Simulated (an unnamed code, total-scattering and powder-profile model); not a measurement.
**Cell from a noisy scan: FeRu3C**

Simulated profile: kinematic lines, pseudo-Voigt shape with a Gaussian part from the instrument and a Lorentzian part 0.9λ/(D cos θ) + 4ε tan θ from the sample; no absorption or asymmetry.

Set-up: neutrons of λ = 1.909 Å; 5° to 150° in steps of 0.05°; instrument width H² = U tan²θ + V tan θ + W with U = 0.0621, V = -0.0516, W = 0.157 deg²; strongest peak 100000 counts, Poisson noise, background 0.5 % of it at low angle. The phase is pure FeRu3C. The structure is made up (other elements in a known structure type) and was relaxed with DFT (PBEsol) in that symmetry; it need not be stable. Peaks picked from the smoothed scan:

```tsv
2θ (°)	height	FWHM (°)
27.918	5.6	0.638
39.895	24.8	0.665
49.393	75.1	0.674
57.689	100.0	0.699
65.293	4.3	0.696
72.433	15.3	0.742
86.050	92.3	0.798
92.736	2.9	0.772
99.428	8.7	0.841
106.273	52.0	0.946
113.372	37.9	0.989
120.848	1.6	1.040
129.036	11.1	1.253
149.522	19.2	0.569
```

Picked widths are read at half the prominence, so those of peaks with close neighbours or at the end of the range are artefacts.

Q: What cell do the peaks give, and how far can it be trusted?

On cubic axes (1/d² = (h² + k² + l²)/a²) the peaks free of neighbours at other d are 27.918° = 100, 39.895° = 110, 49.393° = 111, 57.689° = 200, 65.293° = 210, 72.433° = 211, 86.050° = 220, 92.736° = 221+300, 99.428° = 310, 106.273° = 311, 113.372° = 222, 120.848° = 320, 129.036° = 321. Least squares on the picked positions gives a = 3.9567 Å, r.m.s. 0.0104° in 2θ. The other picked peaks are weak, overlap or lie at the end of the range, and are left out of the fit.

The simulation used a = 3.9568 Å in Pm-3m, with crystallites of 25 nm and microstrain 0.0002; 14 lines above 0.2 % of the strongest lie in the range and 14 maxima were picked. The fitted edges miss the true ones by up to 0.0001 Å.

In the true structure no condition holds for general hkl: the lattice is primitive. The space group sets no further condition on zones or rows. Absences alone leave P23, Pm-3, P432, P-43m and Pm-3m; intensities must choose among them.

Measured cost: 19 s on 4 threads of Arm Neoverse V1, shared host (unnamed code, cell relaxation, PBEsol, spin-polarised, FeRu3C, 5 atoms, k-mesh 7×7×7, cutoff 420 eV).

[Logs are printed without paths, hosts, clocks, repeated set-up lines and the standing remarks that a program may print on its own settings, such as how far it seeks lower states.]

[A formula made up here can match a known compound.]
